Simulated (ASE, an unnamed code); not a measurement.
## 1/2<111> screw dislocation dipole in Li (180 atoms): a reference run and its variants

The cell holds 180 atoms: 180 Li. Its edges and angles: a = 51.586 Å, b = 24.866 Å, c = 3.040 Å, α = 93.5°, β = 90.0°, γ = 90.0°. It derives from Li (bcc). Bcc Li (a = 3.51 Å), x, y, z along [11-2], [-110], [111], 6 x 5 x 1 period; two opposite 1/2<111> screw dislocations along z, half a cell apart on one glide plane, laid by the isotropic elastic field summed over images, cell tilted by half the Burgers vector; not relaxed, displaced by a Gaussian of 0.02 Å.

Geometry: as built.

Reference run: Kohn-Sham DFT, PBE, PAW (set soft_2), plane waves (unnamed code), cutoff 420 eV, k-mesh 1×1×7, cold smearing of 0.15 eV.

- r.m.s. force component: 0.02658 eV/Å
- pressure: -0.827 GPa
- spacing of highest filled and lowest empty level: 0.0125 eV
- SCF cycles: 7
- time: 4.7 min on 8 threads of Intel Xeon Platinum 8259CL at 2.50GHz (Skylake/Cascade Lake), shared host

In doubt: too few empty bands were carried (in some of the runs), so the values of those runs are not to be relied on.

Q: Estimate how much each variant changes the results, and its time and memory.
- Γ point alone
- accuracy high
- cutoff 600 eV
- support functions medium

Differences are against the plane-wave reference (Kohn-Sham DFT, PBE, PAW (set soft_2), plane waves), whose r.m.s. force component is 0.0266 eV/Å. Energies are set beside the reference only for runs with its functional, potentials and electron count. The program adds a Pulay correction for the finite basis to its stress, so pressure follows the cutoff otherwise than in a code without one. Times are for 8 threads of Intel Xeon Platinum 8259CL at 2.50GHz (Skylake/Cascade Lake), shared host. The reference's time includes the DOS, ELF and grids, which some other runs skip.

```
                     run  Δ force, r.m.s. (meV/Å)  Δ energy (meV/atom)  Δ pressure (GPa)  cycles     time  host memory (GiB)
               reference                        -                    -                 -       7  4.7 min                 10
           Γ point alone                     6.55                 -864             -2.78      20     50 s                4.7
           accuracy high                    0.002                    0                 0       8    5 min                 10
           cutoff 600 eV                     0.01               -0.155            1.0e-4       7   11 min                 14
support functions medium                     1.44               -0.119           -8.0e-4       9  1.9 min                4.1
```

Among numerical settings the force difference runs from 0.002 meV/Å (accuracy high) to 6.5 meV/Å (Γ point alone). Differences between support functions and plane waves include what basis error the plane-wave run still has. The cell is under 6 Å thick along one periodic direction, so every atom has periodic images of itself close by, which move with it and show among its neighbours and in g(r).

[Logs are printed without paths, hosts, clocks, repeated set-up lines and the standing remarks that a program may print on its own settings, such as how far it seeks lower states.]

[Hosts, paths, dates, database ids (printed as entryN), source tags and the programs' standing remarks are cut or masked in the printed files.]
